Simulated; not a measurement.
# 1T-CaF2 monolayer in a perpendicular field, part 4 of 4

Aim: how the 1T-CaF2 monolayer screens a field along its normal, and what the field does to its bands. A positive field points along +c.

Plane-wave DFT, LDA, built-in PAW (the session's first sound run).

So far. Step 17 (Same geometry, cutoff 420 eV, functional PBE (run 2)): The dipole is -0.0123 e·Å. Step 18 (Response at this level): The induced dipole is that of a conductor 2.09 Å thick.

### Step 19. Same geometry, cutoff 500 eV, functional r2SCAN

This step: plane-wave DFT, r2SCAN, built-in PAW.

The geometry is kept and the functional is r2SCAN; other changes against the main runs: SCF threshold 1.0e-10 → 1.0e-09 eV, cutoff 420 → 500 and k-mesh 18×18×1 → 6×6×1.

The input, input.yaml:

```yaml
crystal:
  lattice:
    - [3.5091688794, 0.0, 0.0]
    - [-1.7545844397, 3.0390293957, 0.0]
    - [0.0, 0.0, 19.8511204625]
  atoms:
    - { symbol: F, position: [0.6666666667, 0.3333333333, 0.4533749124] }
    - { symbol: Ca, position: [0.0, 0.0, 0.5] }
    - { symbol: F, position: [0.3333333333, 0.6666666667, 0.5466250876] }
kpoints:
  mp_grid: { grid: [6, 6, 1] }
hamiltonian:
  xc: r2scan
scf:
  occupations: { method: fermi_dirac, width: 0.05 }
  convergence: { dr2_threshold: 1.0e-09 }
efield:
  axis: 3
  dipole_correction: true
  ramp_position: 0.97
  ramp_width: 0.06
  amplitude: 0.1
output:
  write_potential: true
  write_density: true
  volumetric_format: npy
```

Command:

```console
> dft run input.yaml --threads 2 --pin off --max-ram 3072MiB --backend cpu --events-out ev --progress --plain --runs-dir out
```

Numbers of over 12 decimals in the logs are rounded to 6 here.

Log:

```text
[...]
Crystal: 3 atoms, lattice volume = 211.702 Å³
Basis set: ecut = 500 eV, 5365 PW (Γ), exchange–correlation on 108×108×600 points (64 copies of the dense FFT grid, shifted against one another)
Bands: 16, of which v1, the nominal top of the filled ones, is band 12 counted from 1 (11 counted from 0)
Symmetry: 6 space group operations
k-points: 7 of 36 (time reversal used)
[...]
--- Band table (eV; the first three rows and the last of 7) ---
  k-point 0: bands = [... 8 lower, -8.3424, -7.3029, -7.2112, -7.2112, 1.1497, 1.9532, 2.3247, 3.4500]
  k-point 1: bands = [... 8 lower, -8.3062, -7.4201, -7.2980, -7.1804, 1.6598, 2.3613, 2.7023, 3.2933]
  k-point 2: bands = [... 8 lower, -8.1061, -7.4977, -7.4820, -7.0963, 2.6976, 2.8173, 3.6332, 3.9983]
  k-point 6: bands = [... 8 lower, -8.1747, -7.3949, -7.3489, -7.3366, 3.1359, 3.3817, 3.4128, 5.2923]
[key lines of the parts left out:]
SCF converged after 10 iterations
Free energy (F): -3447.478020 eV
Fermi energy:    -2.897196 eV
Dipole field:    D = 0.010149 V/Å  (p = 0.011874 e·Å, saw-weighted, corrected)
```

Run time: 6.8 s. Hardware: 2 threads of Arm Neoverse V1, shared host; peak memory 0.68 GiB; 13 s of CPU time.

The dipole is 0.0119 e·Å.

### Step 20. Same geometry, cutoff 500 eV, functional r2SCAN (run 2)

The same run in the opposite field.

Edit input.yaml of step 19 so:

```diff
@@ -21,3 +21,3 @@
   ramp_width: 0.06
-  amplitude: 0.1
+  amplitude: -0.1
 output:
```

Log:

```text
[...]
Crystal: 3 atoms, lattice volume = 211.702 Å³
Basis set: ecut = 500 eV, 5365 PW (Γ), exchange–correlation on 108×108×600 points (64 copies of the dense FFT grid, shifted against one another)
Bands: 16, of which v1, the nominal top of the filled ones, is band 12 counted from 1 (11 counted from 0)
Symmetry: 6 space group operations
k-points: 7 of 36 (time reversal used)
[...]
--- Band table (eV; the first three rows and the last of 7) ---
  k-point 0: bands = [... 8 lower, -8.3424, -7.3029, -7.2112, -7.2112, 1.1497, 1.9533, 2.3247, 3.4500]
  k-point 1: bands = [... 8 lower, -8.3062, -7.4201, -7.2980, -7.1804, 1.6598, 2.3613, 2.7023, 3.2933]
  k-point 2: bands = [... 8 lower, -8.1061, -7.4977, -7.4820, -7.0963, 2.6976, 2.8173, 3.6332, 3.9984]
  k-point 6: bands = [... 8 lower, -8.1747, -7.3949, -7.3489, -7.3366, 3.1359, 3.3817, 3.4128, 5.2923]
[key lines of the parts left out:]
SCF converged after 10 iterations
Free energy (F): -3447.478020 eV
Fermi energy:    -2.897196 eV
Dipole field:    D = -0.010149 V/Å  (p = -0.011874 e·Å, saw-weighted, corrected)
```

Elapsed: 6.8 s, on 2 threads; peak memory 0.68 GiB.

The dipole is -0.0119 e·Å.

### Step 21. Response at this level

This step: plane-wave DFT, r2SCAN, built-in PAW; response to a field along the normal, atoms held.

The induced dipole is that of a conductor 2.01 Å thick.

### Step 22. Same geometry, cutoff 420 eV, functional HSE06

This step: plane-wave DFT, HSE06, built-in PAW.

The geometry is kept and the functional is HSE06; other changes against the main runs: SCF threshold 1.0e-10 → 1.0e-09 eV and k-mesh 18×18×1 → 6×6×1.

Edit input.yaml of step 20 so:

```diff
@@ -12,3 +12,3 @@
 hamiltonian:
-  xc: r2scan
+  xc: hse06
 scf:
@@ -21,3 +21,3 @@
   ramp_width: 0.06
-  amplitude: -0.1
+  amplitude: 0.1
 output:
```

Log:

```text
[...]
Crystal: 3 atoms, lattice volume = 211.702 Å³
Basis set: ecut = 420 eV, 4141 PW (Γ)
Bands: 16, of which v1, the nominal top of the filled ones, is band 12 counted from 1 (11 counted from 0)
Symmetry: 6 space group operations
k-points: 7 of 36 (time reversal used)
[...]
k-point 0: bands = [... 8 lower, -9.4941, -8.3913, -8.2998, -8.2998, 1.0530, 1.7865]
  k-point 1: bands = [... 8 lower, -9.4580, -8.5147, -8.3896, -8.2671, 1.5649, 2.2090]
  k-point 2: bands = [... 8 lower, -9.2335, -8.5991, -8.5857, -8.1841, 2.7866, 3.2112]
  k-point 6: bands = [... 8 lower, -9.2979, -8.4961, -8.4500, -8.4332, 3.6426, 4.0018]
  guard bands above this table: 2 of the run's 16 bands. The solve was not asked for them (output.publish_guard_bands: true or output.eigenvalues: true publishes all)
[key lines of the parts left out:]
Free energy (F): -3439.866293 eV
Fermi energy:    -3.489461 eV
Dipole field:    D = 0.009880 V/Å  (p = 0.011559 e·Å, saw-weighted, corrected)
```

Elapsed: 38 s, on 2 threads; peak memory 1.7 GiB.

A gap read on the k-mesh alone can miss the band edges.

The dipole is 0.0116 e·Å.

### Step 23. Same geometry, cutoff 420 eV, functional HSE06 (run 2)

The same run in the opposite field.

Edit input.yaml of step 22 so:

```diff
@@ -21,3 +21,3 @@
   ramp_width: 0.06
-  amplitude: 0.1
+  amplitude: -0.1
 output:
```

Log:

```text
[...]
Crystal: 3 atoms, lattice volume = 211.702 Å³
Basis set: ecut = 420 eV, 4141 PW (Γ)
Bands: 16, of which v1, the nominal top of the filled ones, is band 12 counted from 1 (11 counted from 0)
Symmetry: 6 space group operations
k-points: 7 of 36 (time reversal used)
[...]
--- Band table (eV; the first three rows and the last of 7) ---
  k-point 0: bands = [... 8 lower, -9.4941, -8.3913, -8.2998, -8.2998, 1.0530, 1.7865]
  k-point 1: bands = [... 8 lower, -9.4580, -8.5147, -8.3896, -8.2671, 1.5649, 2.2090]
  k-point 2: bands = [... 8 lower, -9.2335, -8.5991, -8.5857, -8.1841, 2.7866, 3.2112]
  k-point 6: bands = [... 8 lower, -9.2979, -8.4961, -8.4500, -8.4332, 3.6426, 4.0018]
[...]
[key lines of the parts left out:]
Free energy (F): -3439.866293 eV
Fermi energy:    -3.489462 eV
Dipole field:    D = -0.009880 V/Å  (p = -0.011559 e·Å, saw-weighted, corrected)
```

It took 38 s on 2 threads; peak memory 1.7 GiB; 75 s of CPU time.

The dipole is -0.0116 e·Å.

### Step 24. Side by side

Times are for 2 threads of Arm Neoverse V1, shared host. The runs compared:

| no. | functional | field | dipole along the normal (e·Å) | time | memory (GiB) |
| --- | --- | --- | --- | --- | --- |
| 1 | lda | 0.1 V/Å | 0.01237 | 1.8 s | 0.33 |
| 2 | lda | -0.1 V/Å | -0.01237 | 1.9 s | 0.33 |
| 3 | pbe | 0.1 V/Å | 0.01233 | 1.9 s | 0.33 |
| 4 | pbe | -0.1 V/Å | -0.01233 | 1.9 s | 0.33 |
| 5 | r2scan | 0.1 V/Å | 0.01187 | 6.8 s | 0.68 |
| 6 | r2scan | -0.1 V/Å | -0.01187 | 6.8 s | 0.68 |
| 7 | hse06 | 0.1 V/Å | 0.01156 | 38 s | 1.7 |
| 8 | hse06 | -0.1 V/Å | -0.01156 | 38 s | 1.7 |

### Step 25. Response at this level

This step: plane-wave DFT, HSE06, built-in PAW; response to a field along the normal, atoms held.

The induced dipole is that of a conductor 1.96 Å thick.

### Step 26. Varying the input: efield.amplitude = -0.1

This step: plane-wave DFT, LDA, built-in PAW.

A run with a changed input: it repeats the earlier run at 0.05 V/Å with efield.amplitude from 0.05 to -0.1.

input.yaml, the sections that differ from step 23:

```yaml
kpoints:
  mp_grid: { grid: [18, 18, 1] }
  band_path:
    path: [[0, 0, 0], [0.5, 0, 0], [0.33333333, 0.33333333, 0], [0, 0, 0]]
    npoints: 16
hamiltonian:
  xc: lda
scf:
  occupations: { method: fermi_dirac, width: 0.05 }
  convergence: { dr2_threshold: 1.0e-10 }
# crystal, efield, output: as in step 23
```

Log:

```text
[...]
Crystal: 3 atoms, lattice volume = 211.702 Å³
Basis set: ecut = 420 eV, 4141 PW (Γ)
Bands: 16, of which v1, the nominal top of the filled ones, is band 12 counted from 1 (11 counted from 0)
Symmetry: 6 space group operations
k-points: 37 of 324 (time reversal used)
[...]
SCF iter   1: F=—  HF=-3367.628795 eV  |F-HF|=—  |Δ(HF+E_count)|=         —  Δρ=4.56e-2  dr2=4.81e0  ethr=3.10e-3  p=-0.023 e·Å  D=-1.98e-2 V/Å  ΔV_dip=0.39 eV  dr2_dipole=1.73e-4  V_vac-E_F(+/−)=8.70/10.06 eV  ⟨swp⟩=12.9  Hψ=5582  notcnv=0
[...]
SCF iter  10: F=-3365.976508 eV  HF=-3365.976508 eV  |F-HF|=1.32e-11  |Δ(HF+E_count)|=  3.16e-10  Δρ=2.54e-7  dr2=7.45e-11  ethr=1.00e-12  p=-0.012 e·Å  D=-1.06e-2 V/Å  ΔV_dip=0.21 eV  dr2_dipole=2.82e-13  V_vac-E_F(+/−)=4.67/6.21 eV  ⟨swp⟩=4.8  Hψ=3429  notcnv=0
SCF 1 converged in 10 iterations: F = -3365.976508 eV  dr2 = 7.45e-11
[...]
SCF converged after 10 iterations
Free energy (F): -3365.976508 eV
[...]
Internal energy: -3365.976508 eV  (E = F + TS)
E sigma→0 (E₀):  -3365.976508 eV
Fermi energy:    -3.188995 eV
Dipole field:    D = -0.010570 V/Å  (p = -0.012366 e·Å, saw-weighted, corrected)
Work function:   not extracted (applied field tilts the vacuum); planar V_es + V_field profile in the machine report
[...]
--- Band table (eV; the first three rows and the last of 37) ---
  k-point 0: bands = [... 8 lower, -8.2550, -7.1816, -7.0827, -7.0827, 0.3757, 1.5218, 2.0557, 2.7394]
  k-point 1: bands = [... 8 lower, -8.2478, -7.1665, -7.1126, -7.0935, 0.4406, 1.5579, 2.1002, 2.6989]
  k-point 2: bands = [... 8 lower, -8.2312, -7.2068, -7.1250, -7.1109, 0.6262, 1.6614, 2.2294, 2.6193]
  k-point 36: bands = [... 8 lower, -8.0852, -7.2721, -7.2271, -7.2170, 2.3055, 2.5554, 2.5852, 4.4187]
```

Wall time 12 s (2 threads); peak memory 0.43 GiB.

Numbers from this step:

```
gap on the k-mesh                  : 7.314 eV
dipole along the normal            : -0.01237 e·Å
gap along the path                 : 7.311 eV
smallest direct gap along the path : 7.458 eV
gap, the smaller of path and mesh  : 7.311 eV
```

The electronic bands at the labelled points (eV, zero at the Fermi level of the run, which the smearing sets inside the gap):

| point | band 9 | band 10 | band 11 | band 12 | band 13 | band 14 | band 15 | band 16 |
| --- | --- | --- | --- | --- | --- | --- | --- | --- |
| Γ | -5.07 | -3.99 | -3.89 | -3.89 | 3.56 | 4.71 | 5.24 | 5.93 |
| halfway | -4.98 | -4.21 | -4.08 | -3.79 | 4.62 | 5.17 | 5.79 | 6.23 |
| M | -4.61 | -4.36 | -4.03 | -3.89 | 5.09 | 5.50 | 6.93 | 7.17 |
| halfway | -4.60 | -4.34 | -4.01 | -3.91 | 5.30 | 5.50 | 6.36 | 7.33 |
| K | -4.90 | -4.08 | -4.04 | -4.03 | 5.49 | 5.74 | 5.77 | 7.61 |
| halfway | -4.94 | -4.22 | -4.16 | -3.75 | 4.86 | 5.24 | 6.03 | 6.26 |
| Γ | -5.07 | -3.99 | -3.89 | -3.89 | 3.56 | 4.71 | 5.24 | 5.93 |

The electronic bands as a text plot (rows in eV, shown from -5.6 to 5.8 only):

```
    5.6 |   ++++++++    +++++++++++++++++++++++++      ++++++++
    5.1 |+++ +++++++++++++++++++++++             ++++++++++++  ++
    4.6 |++++    ++++                                 +++    ++++
    4.1 |      ++                                        +++
    3.7 |++++++                                             +++++
    3.2 |
    2.7 |
    2.2 |
    1.8 |
    1.3 |
    0.8 |
    0.4 |
   -0.1 |
   -0.6 |
   -1.1 |
   -1.5 |
   -2.0 |
   -2.5 |
   -3.0 |
   -3.4 |
   -3.9 |********************************************************
   -4.4 |       ***********************     *************
   -4.8 |********************************************************
   -5.3 |********************************************************
         Γ                   M           K                      Γ
```

| quantity | this run | earlier run | difference |
| --- | --- | --- | --- |
| dipole along the normal (e·Å) | -0.01237 | 0.006183 | -0.019 |
| gap along the path (eV) | 7.311 | 7.324 | -0.014 |
| smallest direct gap along the path (eV) | 7.458 | 7.471 | -0.013 |
| gap on the k-mesh (eV) | 7.314 | 7.328 | -0.014 |

The applied field differs, and the slope found earlier predicts a dipole of -0.0124 e·Å; this run gives -0.0124 e·Å, in line with it.

Besides the dipole, what moves beyond 0.01 in its unit (for the dipole 0.5 % and 5e-5 e·Å): gap on the k-mesh (-0.0135 eV), gap along the path (-0.0135 eV) and smallest direct gap along the path (-0.0132 eV).

### Step 27. The same run with other settings

An input spoilt on purpose, to show how the run answers: it repeats the earlier run at 0.05 V/Å with kpoints.mp_grid.grid from [18, 18, 1] to [1, 1, 1], and scf.max_iter set to 60.

Edit input.yaml of step 26 so:

```diff
@@ -10,3 +10,3 @@
 kpoints:
-  mp_grid: { grid: [18, 18, 1] }
+  mp_grid: { grid: [1, 1, 1] }
   band_path:
@@ -19,2 +19,3 @@
   convergence: { dr2_threshold: 1.0e-10 }
+  max_iter: 60
 efield:
@@ -24,3 +25,3 @@
   ramp_width: 0.06
-  amplitude: -0.1
+  amplitude: 0.05
 output:
```

Log:

```text
[...]
Crystal: 3 atoms, lattice volume = 211.702 Å³
Basis set: ecut = 420 eV, 4141 PW (Γ)
Bands: 16, of which v1, the nominal top of the filled ones, is band 12 counted from 1 (11 counted from 0)
Symmetry: 6 space group operations
k-points: 1
[...]
SCF iter   1: F=—  HF=-3367.700138 eV  |F-HF|=—  |Δ(HF+E_count)|=         —  Δρ=4.61e-2  dr2=5.07e0  ethr=3.10e-3  p=0.012 e·Å  D=9.89e-3 V/Å  ΔV_dip=-0.20 eV  dr2_dipole=4.46e-5  V_vac-E_F(+/−)=9.86/9.16 eV  ⟨swp⟩=13.0  Hψ=140  notcnv=0
[...]
SCF iter  11: F=-3365.889237 eV  HF=-3365.889237 eV  |F-HF|=2.18e-11  |Δ(HF+E_count)|=  3.27e-11  Δρ=9.75e-8  dr2=1.45e-11  ethr=1.00e-12  p=0.007 e·Å  D=5.92e-3 V/Å  ΔV_dip=-0.12 eV  dr2_dipole=2.96e-13  V_vac-E_F(+/−)=5.80/5.02 eV  ⟨swp⟩=4.0  Hψ=55  notcnv=0
SCF 1 converged in 11 iterations: F = -3365.889237 eV  dr2 = 1.45e-11
[...]
SCF converged after 11 iterations
Free energy (F): -3365.889237 eV
[...]
Internal energy: -3365.889237 eV  (E = F + TS)
E sigma→0 (E₀):  -3365.889237 eV
Fermi energy:    -3.189340 eV
Dipole field:    D = 0.005918 V/Å  (p = 0.006923 e·Å, saw-weighted, corrected)
Work function:   not extracted (applied field tilts the vacuum); planar V_es + V_field profile in the machine report
[...]
--- Band table (eV) ---
  k-point 0: bands = [... 8 lower, -8.1061, -7.0253, -6.8280, -6.8280, 0.4142, 1.4438, 2.1758, 2.9864]
```

The job ended after 3.1 s (2 threads; peak memory 0.33 GiB).

| quantity | this run | earlier run | difference |
| --- | --- | --- | --- |
| dipole along the normal (e·Å) | 0.006923 | 0.006183 | 7.4e-4 |
| gap along the path (eV) | 7.161 | 7.324 | -0.16 |
| smallest direct gap along the path (eV) | 7.242 | 7.471 | -0.23 |
| gap on the k-mesh (eV) | 7.242 | 7.328 | -0.086 |

What moves beyond 0.01 in its unit (for the dipole 0.5 % and 5e-5 e·Å): smallest direct gap along the path (-0.229 eV), gap along the path (-0.164 eV), dipole along the normal (+0.00074 e·Å) and gap on the k-mesh (-0.0858 eV).

The fault (one k-point for a small cell) shows in the results, which are not taken further.

### Step 28. Summary of results

```json
{"gap without field": "7.33 eV", "ionisation energy, upper face": "9.19 eV", "electron affinity, upper face": "1.86 eV", "equivalent conductor thickness, atoms held": "2.10 Å", "equivalent conductor thickness, atoms relaxed": "3.31 Å", "equivalent conductor thickness, LDA": "2.10 Å", "equivalent conductor thickness, PBE": "2.09 Å", "equivalent conductor thickness, r2SCAN": "2.01 Å", "equivalent conductor thickness, HSE06": "1.96 Å"}
```

The induced dipole equals that of a perfect conductor 2.10 Å thick, while the outer atoms lie 1.85 Å apart; an out-of-plane ε follows only once a thickness t is chosen, by 1 − 1/ε = 2.10 Å / t. The gap goes from 7.33 eV to 7.15 eV at 0.3 V/Å. In a field the lowest empty level of a wide-gap layer can be a state in the vacuum, whose place depends on the cell. Letting the atoms follow the field adds 1.21 Å to the equivalent conductor thickness: the ionic part of the response. Across the functionals the thickness runs from 1.96 to 2.10 Å; those runs use a coarser k-mesh, so they are to be compared with each other. Semilocal functionals give gaps that are too small, and excitons are not included.

[Logs are printed without paths, hosts, clocks, repeated set-up lines and the standing remarks that a program may print on its own settings, such as how far it seeks lower states.]

[Hosts, paths, dates, database ids (printed as entryN), source tags and the programs' standing remarks are cut or masked in the printed files.]

[Maps of the electrostatic potential energy from the program leave out the sawtooth potential of an applied field or a dipole correction, so their vacuum need not be flat; planar profiles and work functions include it.]
